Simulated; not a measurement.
# I on Rh(100): change of the work function, part 3 of 5

How does I on the top site change the work function of Rh(100) as the layer fills?

Plane-wave DFT, PBEsol, built-in PAW (the session's first sound run).

So far, work function, upper face (eV): step 2 (the clean slab) 5.20; step 3 (37 atoms, coverage 0.111 ML, cell 3x3) 5.16.

### 4. The covered slab, k-mesh 6×6×1, coverage 0.25 ML

System of this step: Rh16I (I/Rh(100)). The cell holds 17 atoms: 16 Rh and 1 I. Its edges and angles: a = 5.374 Å, b = 5.374 Å, c = 26.540 Å, α = 90.0°, β = 90.0°, γ = 90.0°. Vacuum lies along c.

Another coverage, to see how the dipoles act on each other as their distance changes.

input.yaml reads:

```yaml
crystal:
  lattice:
    - [5.374011537, 0.0, 0.0]
    - [0.0, 5.374011537, 0.0]
    - [0.0, 0.0, 26.5402025837]
  atoms:
    - { symbol: Rh, position: [0.25, 0.25, 0.3391081877] }
    - { symbol: Rh, position: [0.0, 0.0, 0.410697694] }
    - { symbol: Rh, position: [0.25, 0.25, 0.4816325056] }
    - { symbol: Rh, position: [0.0, 0.0, 0.5497208447] }
    - { symbol: Rh, position: [0.25, 0.75, 0.3391081877] }
    - { symbol: Rh, position: [0.0, 0.5, 0.410697694] }
    - { symbol: Rh, position: [0.25, 0.75, 0.4816325056] }
    - { symbol: Rh, position: [0.0, 0.5, 0.5497208447] }
    - { symbol: Rh, position: [0.75, 0.25, 0.3391081877] }
    - { symbol: Rh, position: [0.5, 0.0, 0.410697694] }
    - { symbol: Rh, position: [0.75, 0.25, 0.4816325056] }
    - { symbol: Rh, position: [0.5, 0.0, 0.5497208447] }
    - { symbol: Rh, position: [0.75, 0.75, 0.3391081877] }
    - { symbol: Rh, position: [0.5, 0.5, 0.410697694] }
    - { symbol: Rh, position: [0.75, 0.75, 0.4816325056] }
    - { symbol: Rh, position: [0.5, 0.5, 0.5497208447] }
    - { symbol: I, position: [0.0, 0.0, 0.6608918123] }
kpoints:
  mp_grid: { grid: [6, 6, 1] }
hamiltonian:
  xc: pbesol
scf:
  occupations: { method: fermi_dirac, width: 0.1 }
  convergence: { dr2_threshold: 1.0e-08 }
efield:
  axis: 3
  dipole_correction: true
  ramp_position: 0.97
  ramp_width: 0.06
relax:
  f_tol: 0.02
  max_steps: 60
  constraints: [{ sites: [0, 1, 4, 5, 8, 9, 12, 13] }]
output:
  bader: true
  dos: { projected: true, e_range: [-8, 4] }
  write_potential: true
  write_density: true
  volumetric_format: npy
  elf: true
```

Run with:

```sh
$ dft run input.yaml --threads 4 --pin off --max-ram 12288MiB --backend cpu --events-out ev --progress --plain --runs-dir out
```

Numbers of over 12 decimals in the logs are rounded to 6 here.

What it wrote:

```text
[...]
Crystal: 17 atoms, lattice volume = 766.481 Å³
Basis set: ecut = 420 eV, 14873 PW (Γ), exchange–correlation on 72×72×360 points (8 copies of the dense FFT grid, shifted against one another)
Bands: 174, of which v1, the nominal top of the filled ones, is band 145 counted from 1 (144 counted from 0)
Symmetry: 8 space group operations
[...]
k-points: 10 of 36
[...]
SCF iter   1: F=—  HF=-108842.981007 eV  |F-HF|=—  |Δ(HF+E_count)|=         —  Δρ=8.38e-3  dr2=1.25e0  ethr=1.77e-3  p=-0.095 e·Å  D=-2.24e-2 V/Å  ΔV_dip=0.59 eV  dr2_dipole=1.51e-3  V_vac-E_F(+/−)=5.44/4.85 eV  ⟨swp⟩=8.1  Hψ=7454  notcnv=0  defer=45
[...]
SCF iter  11: F=-108842.859912 eV  HF=-108842.859912 eV  |F-HF|=1.64e-8  |Δ(HF+E_count)|=   1.16e-7  Δρ=4.97e-7  dr2=6.88e-9  ethr=3.46e-12  p=-0.099 e·Å  D=-2.33e-2 V/Å  ΔV_dip=0.62 eV  dr2_dipole=1.72e-9  V_vac-E_F(+/−)=5.85/5.23 eV  ⟨swp⟩=18.5  Hψ=13177  notcnv=0
SCF 1 converged in 11 iterations: F = -108842.859912 eV  dr2 = 6.88e-9
[...]
relax step   1: F+E_penalty+E_count = -108842.85991233 eV  Δ(F+E_penalty+E_count) = +0.000e0 eV  max|allowed force component| = 2.011e0 eV/Å  Δτ_max = 0.0000 Å  (11 SCF iters, accepted)
[...]
SCF iter  11: F=-108843.266658 eV  HF=-108843.266658 eV  |F-HF|=2.59e-8  |Δ(HF+E_count)|=   5.91e-8  Δρ=5.34e-7  dr2=4.05e-9  ethr=3.46e-12  p=-0.043 e·Å  D=-1.01e-2 V/Å  ΔV_dip=0.27 eV  dr2_dipole=1.85e-11  V_vac-E_F(+/−)=5.49/5.22 eV  ⟨swp⟩=16.4  Hψ=12675  notcnv=0
SCF 2 converged in 11 iterations: F = -108843.266658 eV  dr2 = 4.05e-9
[...]
relax step   2: F+E_penalty+E_count = -108843.26665759 eV  Δ(F+E_penalty+E_count) = -4.067e-1 eV  max|allowed force component| = 1.599e0 eV/Å  Δτ_max = 0.1948 Å  (11 SCF iters, accepted)
SCF iter   1: F=—  HF=-108843.523195 eV  |F-HF|=—  |Δ(HF+E_count)|=         —  Δρ=4.24e-3  dr2=5.91e-1  ethr=1.99e-3  p=-0.043 e·Å  D=-1.01e-2 V/Å  ΔV_dip=0.27 eV  dr2_dipole=1.87e-1  V_vac-E_F(+/−)=5.48/5.21 eV  ⟨swp⟩=4.1  Hψ=3579  notcnv=0  defer=66
[...]
SCF iter  11: F=-108843.467449 eV  HF=-108843.467449 eV  |F-HF|=3.14e-8  |Δ(HF+E_count)|=   8.28e-8  Δρ=6.65e-7  dr2=5.86e-9  ethr=3.46e-12  p=0.012 e·Å  D=2.92e-3 V/Å  ΔV_dip=-0.08 eV  dr2_dipole=5.07e-11  V_vac-E_F(+/−)=5.14/5.22 eV  ⟨swp⟩=15.8  Hψ=12508  notcnv=0
SCF 3 converged in 11 iterations: F = -108843.467449 eV  dr2 = 5.86e-9
relax step   3: F+E_penalty+E_count = -108843.46744925 eV  Δ(F+E_penalty+E_count) = -2.008e-1 eV  max|allowed force component| = 7.035e-1 eV/Å  Δτ_max = 0.1921 Å  (11 SCF iters, accepted)
[...]
relax step   4: F+E_penalty+E_count = -108843.49564363 eV  Δ(F+E_penalty+E_count) = -2.819e-2 eV  max|allowed force component| = 2.861e-1 eV/Å  Δτ_max = 0.1394 Å  (11 SCF iters, accepted)
SCF iter   1: F=—  HF=-108843.505833 eV  |F-HF|=—  |Δ(HF+E_count)|=         —  Δρ=1.89e-3  dr2=1.13e-1  ethr=3.27e-4  p=0.025 e·Å  D=5.95e-3 V/Å  ΔV_dip=-0.16 eV  dr2_dipole=3.12e-2  V_vac-E_F(+/−)=5.06/5.21 eV  ⟨swp⟩=3.0  Hψ=3128  notcnv=0  defer=75
[...]
SCF iter  10: F=-108843.502355 eV  HF=-108843.502355 eV  |F-HF|=1.35e-8  |Δ(HF+E_count)|=   8.18e-8  Δρ=3.57e-7  dr2=2.37e-9  ethr=3.46e-12  p=0.023 e·Å  D=5.45e-3 V/Å  ΔV_dip=-0.14 eV  dr2_dipole=1.15e-10  V_vac-E_F(+/−)=5.07/5.21 eV  ⟨swp⟩=9.9  Hψ=11399  notcnv=0
SCF 5 converged in 10 iterations: F = -108843.502355 eV  dr2 = 2.37e-9
relax step   5: F+E_penalty+E_count = -108843.50235472 eV  Δ(F+E_penalty+E_count) = -6.711e-3 eV  max|allowed force component| = 9.809e-3 eV/Å  Δτ_max = 0.0362 Å  (10 SCF iters, accepted)
[...]
SCF converged after 10 iterations
Free energy (F): -108843.502355 eV
[...]
Internal energy: -108842.486860 eV  (E = F + TS)
E sigma→0 (E₀):  -108842.994608 eV
Entropy (-TS):   -1.015494 eV (-59.735 meV/atom)
Fermi energy:    3.300101 eV
Dipole field:    D = 0.005447 V/Å  (p = 0.023072 e·Å, saw-weighted, corrected)
Work function:   Φ+ = 5.0679 eV   Φ− = 5.2125 eV
[...]
--- Forces (eV/Å), atoms counted from 1 ---
  atom   1  Rh     0.00117893     0.00117893     0.68188827
  atom   2  Rh    -0.00000000     0.00000000    -0.56173761
  atom   3  Rh     0.00317014     0.00317014    -0.00135827
  atom   4  Rh     0.00000000     0.00000000    -0.00576304
  atom   5  Rh     0.00117893    -0.00117893     0.68188827
  atom   6  Rh     0.00000000     0.00000000    -0.66099487
  atom   7  Rh     0.00317014    -0.00317014    -0.00135827
  atom   8  Rh     0.00000000     0.00000000     0.00260618
  atom   9  Rh    -0.00117893     0.00117893     0.68188827
  atom  10  Rh    -0.00000000     0.00000000    -0.66099487
  atom  11  Rh    -0.00317014     0.00317014    -0.00135827
  atom  12  Rh    -0.00000000     0.00000000     0.00260618
  atom  13  Rh    -0.00117893    -0.00117893     0.68188827
  atom  14  Rh     0.00000000     0.00000000    -0.85691755
  atom  15  Rh    -0.00317014    -0.00317014    -0.00135827
  atom  16  Rh    -0.00000000     0.00000000     0.00980904
  atom  17  I     -0.00000000     0.00000000     0.00928653
  max |Σ_I F_I| component: 2.00e-5 eV/Å
--- Band table (eV; the first three rows and the last of 10) ---
  k-point 0: bands = [... 141 lower, 3.4101, 3.6113, 3.6623, 3.7349, 3.7677, 3.7677, 3.7829, 3.8008, ... 25 higher]
  k-point 1: bands = [... 141 lower, 3.4177, 3.4842, 3.4957, 3.5411, 3.5555, 3.6220, 3.6958, 3.8401, ... 25 higher]
  k-point 2: bands = [... 141 lower, 3.2579, 3.2688, 3.2778, 3.3187, 3.3533, 3.4351, 3.6454, 3.6785, ... 25 higher]
  k-point 9: bands = [... 141 lower, 2.3265, 2.5114, 2.5114, 2.5809, 2.9135, 2.9221, 2.9337, 2.9337, ... 25 higher]
--- Relaxed structure (5 steps of the walk, 5 accepted, 0 SCFs on fresh bases) ---
  F+E_penalty+E_count = -108843.50235472 eV   max|allowed force component| = 9.809e-3 eV/Å
  atoms:
    - { symbol: Rh, position: [0.25, 0.25, 0.339108] }
    - { symbol: Rh, position: [0.0, 0.0, 0.410698] }
    - { symbol: Rh, position: [0.250884, 0.250884, 0.481591] }
    - { symbol: Rh, position: [0, 0.0, 0.548839] }
    - { symbol: Rh, position: [0.25, 0.75, 0.339108] }
    - { symbol: Rh, position: [0.0, 0.5, 0.410698] }
    - { symbol: Rh, position: [0.250884, 0.749116, 0.481591] }
    - { symbol: Rh, position: [0, 0.5, 0.551071] }
    - { symbol: Rh, position: [0.75, 0.25, 0.339108] }
    - { symbol: Rh, position: [0.5, 0.0, 0.410698] }
    - { symbol: Rh, position: [0.749116, 0.250884, 0.481591] }
    - { symbol: Rh, position: [0.5, 0.0, 0.551071] }
    - { symbol: Rh, position: [0.75, 0.75, 0.339108] }
    - { symbol: Rh, position: [0.5, 0.5, 0.410698] }
    - { symbol: Rh, position: [0.749116, 0.749116, 0.481591] }
    - { symbol: Rh, position: [0.5, 0.5, 0.550191] }
    - { symbol: I, position: [0, 0.0, 0.642736] }
--- Bader charges: 17 sites ---
  site symbol  charge [e]  shift [e]
     0     Rh     -0.0437     0.0001
     1     Rh      0.0380     0.0001
     2     Rh      0.0429     0.0002
     3     Rh     -0.0447     0.0010
     4     Rh     -0.0437     0.0001
     5     Rh      0.0389     0.0001
     6     Rh      0.0429     0.0002
     7     Rh      0.0205     0.0001
     8     Rh     -0.0437     0.0001
     9     Rh      0.0389     0.0001
    10     Rh      0.0429     0.0002
    11     Rh      0.0205     0.0001
    12     Rh     -0.0437     0.0001
    13     Rh      0.0387     0.0001
    14     Rh      0.0429     0.0002
    15     Rh     -0.0216     0.0002
    16      I     -0.1258     0.0012
  estimated error of the sums over rays = 6.1e-4 e
```

Wall time 4.3 min (4 threads of Arm Neoverse V1, shared host); peak memory 3.3 GiB; 17 min of CPU time.

The steps of the relaxation:

```
step  energy less that of the first step (eV)  largest force component (eV/Å)
   1                                   0.0000                          2.0108
   2                                  -0.4067                          1.5991
   3                                  -0.6075                          0.7035
   4                                  -0.6357                          0.2861
   5                                  -0.6424                          0.0098
```

Forces are held to the 8 operations that the run works with; a distortion that breaks them can't arise in this run.

The atoms that moved most (Å):

```
atom      dx      dy      dz  length
 I17   0.000   0.000  -0.482   0.482
 Rh8   0.000   0.000   0.036   0.036
Rh12   0.000   0.000   0.036   0.036
 Rh4   0.000   0.000  -0.023   0.023
Rh16   0.000   0.000   0.012   0.012
Rh15  -0.005  -0.005  -0.001   0.007
 Rh7   0.005  -0.005  -0.001   0.007
Rh11  -0.005   0.005  -0.001   0.007
```

The relaxed structure:

```cif
data_structure
_symmetry_space_group_name_H-M 'P 1'
_symmetry_Int_Tables_number 1
_cell_length_a 5.3740
_cell_length_b 5.3740
_cell_length_c 26.5402
_cell_angle_alpha 90.000
_cell_angle_beta 90.000
_cell_angle_gamma 90.000
_cell_volume 766.48
loop_
_atom_site_label
_atom_site_type_symbol
_atom_site_fract_x
_atom_site_fract_y
_atom_site_fract_z
_atom_site_occupancy
Rh1 Rh 0.25000 0.25000 0.33911 1
Rh2 Rh 0.00000 0.00000 0.41070 1
Rh3 Rh 0.25088 0.25088 0.48159 1
Rh4 Rh 0.00000 0.00000 0.54884 1
Rh5 Rh 0.25000 0.75000 0.33911 1
Rh6 Rh 0.00000 0.50000 0.41070 1
Rh7 Rh 0.25088 0.74912 0.48159 1
Rh8 Rh 0.00000 0.50000 0.55107 1
Rh9 Rh 0.75000 0.25000 0.33911 1
Rh10 Rh 0.50000 0.00000 0.41070 1
Rh11 Rh 0.74912 0.25088 0.48159 1
Rh12 Rh 0.50000 0.00000 0.55107 1
Rh13 Rh 0.75000 0.75000 0.33911 1
Rh14 Rh 0.50000 0.50000 0.41070 1
Rh15 Rh 0.74912 0.74912 0.48159 1
Rh16 Rh 0.50000 0.50000 0.55019 1
I17 I 0.00000 0.00000 0.64274 1
```

This step gave:

- energy at zero smearing: -108842.9946 eV
- work function, upper face: 5.068 eV
- work function, lower face: 5.212 eV
- dipole along the normal: 0.02307 e·Å
- step between the vacuum levels: -0.1446 eV

The density of states has structure finer than the step of the table below, so its rows give means over 0.25 eV, whole bins alone (the curve runs from -8 to 1.98 eV). Peaks (eV: height): -4.120: 45.2, -2.710: 47.1, -2.560: 44.4, -1.710: 42.0, -1.500: 48.7, -0.030: 38.6, 0.120: 37.8.

Table of density of states by energy, zero at the Fermi level; means over each step:

```
energy (eV)  density of states (states/eV a cell)
      -7.75                                     0
      -7.50                                0.0637
      -7.25                                  1.02
      -7.00                                  1.06
      -6.75                                  1.25
      -6.50                                  1.35
      -6.25                                  1.71
      -6.00                                  5.15
      -5.75                                  14.3
      -5.50                                  22.8
      -5.25                                  26.2
      -5.00                                  18.7
      -4.75                                  20.8
      -4.50                                  26.3
      -4.25                                  23.4
      -4.00                                  25.5
      -3.75                                  18.7
      -3.50                                  22.5
      -3.25                                  24.8
      -3.00                                  23.7
      -2.75                                  36.6
      -2.50                                  29.4
      -2.25                                  28.5
      -2.00                                  18.3
      -1.75                                  29.2
      -1.50                                  28.4
      -1.25                                  22.1
      -1.00                                  27.2
      -0.75                                  29.2
      -0.50                                  27.0
      -0.25                                  27.0
       0.00                                  34.7
       0.25                                  24.6
       0.50                                  27.9
       0.75                                  22.2
       1.00                                  5.94
       1.25                                  8.00
       1.50                                  4.40
       1.75                                  4.48
```

Projected DOS per atom over height of the atomic layer and energy from the Fermi level. Layers: Rh4 Rh4 Rh4 Rh4 I from below.

Values in states/eV, 22 rows by 5 columns, each cell a mean:
```
0.26 0.25 0.23 0.26 0.14
0.45 0.31 0.31 0.46 0.28
0.88 0.98 0.88 0.92 0.25
1.51 1.66 1.78 1.42 0.37
2.42 1.62 1.62 2.09 0.75
2.29 1.25 1.09 1.98 0.80
1.83 1.39 1.12 1.84 0.73
2.31 1.29 1.13 1.70 0.88
1.96 1.00 0.84 1.65 1.26
1.88 1.11 1.26 2.01 1.53
1.73 2.16 2.53 1.50 1.23
1.22 1.39 1.39 1.36 1.64
1.19 1.16 0.93 1.19 1.31
1.45 1.61 1.15 1.55 0.77
1.26 1.73 1.51 1.43 0.43
0.51 1.68 2.09 0.98 0.16
0.40 1.91 2.37 0.75 0.13
0.11 0.60 0.81 0.21 0.04
0.03 0.13 0.16 0.04 0.01
0.02 0.10 0.13 0.03 0.01
0.01 0.06 0.07 0.02 0.01
0.00 0.00 0.00 0.00 0.00
```
Columns: height of the atomic layer (Å) from 9 to 17.1 (not evenly spaced); rows upwards: energy from the Fermi level (eV) from -7.96 to 1.95.

Electrostatic potential energy in the ca plane at fractional y = 0.000, with atoms of Rh and I within 0.2 Å of it. With pseudopotentials it is smooth inside the atoms' cores, unlike the true potential.

Values in eV, 8 rows by 16 columns, each cell a mean:
```
  7   6 -26 -54   1   3 -48 -35  -9  -4  -4   8   8   8   8   8
  6   3   1  -4   4   3  -2   0   3  -5   5   8   8   8   8   8
  6   4  -4 -14   3   4 -10  -8   7   7   8   8   8   8   8   8
  8   6 -34 -65   0   4 -53 -48   5   8   8   8   8   8   8   8
  7   6 -26 -54   1   4 -44 -38   6   8   8   8   8   8   8   8
  6   3   1  -3   4   3  -1   0   6   6   8   8   8   8   8   8
  6   4  -4 -14   3   3 -12  -7  -1 -10   3   8   8   8   8   8
  8   6 -34 -65   0   3 -58 -44  -9   2  -5   8   8   8   8   8
```
Columns run along c (16.0 Å, from fractional 0.30 to 0.90 of the cell; values clipped at the 3rd and 97th percentile), rows up along a (5.4 Å). Atoms in or near the plane, at fractional coordinates: Rh at (0.41, 0.00), Rh at (0.55, 0.00), Rh at (0.41, 0.50), Rh at (0.55, 0.50), I at (0.64, 0.00).

Valence density in the ca plane at fractional y = 0.000, with atoms of Rh and I within 0.2 Å of it. It is the smooth field of the valence electrons, not physical close to the nuclei.

Ten steps, logarithmic in the rise over the least value, from '0' (0 e/Å³) to '9' (16 e/Å³), each cell a mean:
```
00111247987321124788743479963100000000000000
01111235664222223566522346542100000000000000
01222222332222222233211223321000000000000000
01222222222222222222211111110000000000000000
01122223543222222345321000000000000000000000
01111246876321123678631000000000000000000000
00111258997421124799851000000000000000000000
00111247987321123789741000000000000000000000
01111235664222222466521000000000000000000000
01222222332222222233211001100000000000000000
01222222222222222222211122211000000000000000
01122223543222222344322234432100000000000000
01111246876321123688632368753100000000000000
00111258997421124799743489973100000000000000
```
Columns run along c (16.0 Å, from fractional 0.30 to 0.90 of the cell), rows up along a (5.4 Å). Atoms in or near the plane, at fractional coordinates: Rh at (0.41, 0.00), Rh at (0.55, 0.00), Rh at (0.41, 0.50), Rh at (0.55, 0.50), I at (0.64, 0.00).

ELF in the ca plane at fractional y = 0.000, with atoms of Rh and I within 0.2 Å of it. It is the smooth field of the valence electrons, not physical close to the nuclei.

Ten even steps from '0' (0.00) to '9' (0.79), each cell a mean:
```
22222248997322223799736642368863000000000000
22333324664233332466425776789852000000000000
23333332332333333233324788999742000000000000
23333333333333333323322479998631000000000000
23333323443333333344321124664310000000000000
22222236886322223688731101111000000000000000
22222258998422224899852100000000000000000000
22222248997322223799852100000000000000000000
22333334664232233467521112332100000000000000
23333332332333333233221257886420000000000000
23333333333333333333323589999741000000000000
23333323443333333344325777899852000000000000
22222236886322223688635764578862000000000000
22222258998422223899846634368863100000000000
```
Columns run along c (16.0 Å, from fractional 0.30 to 0.90 of the cell), rows up along a (5.4 Å). Atoms in or near the plane, at fractional coordinates: Rh at (0.41, 0.00), Rh at (0.55, 0.00), Rh at (0.41, 0.50), Rh at (0.55, 0.50), I at (0.64, 0.00).

The relaxation took 5 steps and lowered the energy by 0.64 eV; the largest force on the free atoms ends at 0.0098 eV/Å.

By hand: a sheet of dipoles makes a step −p/(ε₀A) in the electron's potential. With e/ε₀ = 180.95 V·Å, p = 0.02307 e·Å and A = 28.88 Å², that is −180.95 × (0.02307) / 28.88 = -0.145 eV, and the two vacuum levels of the run differ by -0.145 eV.

The covered face has 5.07 eV, -0.14 eV against the clean one; the bare back face has moved by +0.01 eV, a measure of how thin the slab is.

### 5. Adsorbate added, k-mesh 6×6×1, coverage 0.5 ML

System of this step: Rh8I (I/Rh(100)). The cell holds 18 atoms: 16 Rh and 2 I. Cell: a = 5.374 Å, b = 5.374 Å, c = 26.540 Å, α = 90.0°, β = 90.0°, γ = 90.0°. Vacuum lies along c.

Another coverage, to see how the dipoles act on each other as their distance changes.

Edit input.yaml of step 4 so:

```diff
@@ -23,2 +23,3 @@
     - { symbol: I, position: [0.0, 0.0, 0.6608918123] }
+    - { symbol: I, position: [0.5, 0.5, 0.6608918123] }
 kpoints:
@@ -45,2 +46 @@
   volumetric_format: npy
-  elf: true
```

What it wrote:

```text
[...]
Crystal: 18 atoms, lattice volume = 766.481 Å³
Basis set: ecut = 420 eV, 14873 PW (Γ), exchange–correlation on 72×72×360 points (8 copies of the dense FFT grid, shifted against one another)
Bands: 184, of which v1, the nominal top of the filled ones, is band 153 counted from 1 (152 counted from 0)
Symmetry: 16 space group operations
[...]
2     Rh      0.0336     0.0002
     3     Rh     -0.0382     0.0011
     4     Rh     -0.0440     0.0001
     5     Rh      0.0353     0.0000
     6     Rh      0.0336     0.0002
     7     Rh      0.0655     0.0002
[...]
14     Rh      0.0336     0.0002
    15     Rh     -0.0382     0.0011
    16      I     -0.0825     0.0012
    17      I     -0.0825     0.0012
  estimated error of the sums over rays = 6.2e-4 e
[key lines of the parts left out:]
SCF converged after 10 iterations
Free energy (F): -116276.930813 eV
Fermi energy:    3.942471 eV
Dipole field:    D = 0.013245 V/Å  (p = 0.056104 e·Å, saw-weighted, corrected)
Work function:   Φ+ = 4.8728 eV   Φ− = 5.2243 eV
```

Elapsed: 4.6 min, on 4 threads; peak memory 3.5 GiB; 18 min of CPU time.

Step by step:

```
step  energy less that of the first step (eV)  largest force component (eV/Å)
   1                                   0.0000                          1.6722
   2                                  -0.7657                          1.3843
   3                                  -1.0479                          1.0322
   4                                  -1.1065                          0.4353
   5                                  -1.1231                          0.0121
```

The run keeps the 16 symmetry operations that it works with, so distortions that break them were not tested.

The atoms that moved most (Å):

```
atom     dx     dy      dz  length
 I18  0.000  0.000  -0.443   0.443
 I17  0.000  0.000  -0.443   0.443
 Rh8  0.000  0.000   0.033   0.033
Rh12  0.000  0.000   0.033   0.033
Rh16  0.000  0.000   0.013   0.013
 Rh4  0.000  0.000   0.013   0.013
```

Final coordinates:

```
Rh I
1.0
     5.37401    0.00000    0.00000
     0.00000    5.37401    0.00000
     0.00000    0.00000   26.54020
Rh I
16 2
Direct
  0.25000 0.25000 0.33911
  0.00000 0.00000 0.41070
  0.25000 0.25000 0.48168
  0.00000 0.00000 0.55022
  0.25000 0.75000 0.33911
  0.00000 0.50000 0.41070
  0.25000 0.75000 0.48168
  0.00000 0.50000 0.55098
  0.75000 0.25000 0.33911
  0.50000 0.00000 0.41070
  0.75000 0.25000 0.48168
  0.50000 0.00000 0.55098
  0.75000 0.75000 0.33911
  0.50000 0.50000 0.41070
  0.75000 0.75000 0.48168
  0.50000 0.50000 0.55022
  0.00000 0.00000 0.64422
  0.50000 0.50000 0.64422
```

The relaxation took 5 steps and lowered the energy by 1.1 eV; the largest force on the free atoms ends at 0.012 eV/Å.

The covered face has 4.87 eV, -0.33 eV against the clean one; the bare back face has moved by +0.02 eV, a measure of how thin the slab is.

(Part 3 of 5 ends here.)

[Logs are printed without paths, hosts, clocks, repeated set-up lines and the standing remarks that a program may print on its own settings, such as how far it seeks lower states.]

[Hosts, paths, dates, database ids (printed as entryN), source tags and the programs' standing remarks are cut or masked in the printed files.]

[Maps of the electrostatic potential energy from the program leave out the sawtooth potential of an applied field or a dipole correction, so their vacuum need not be flat; planar profiles and work functions include it.]
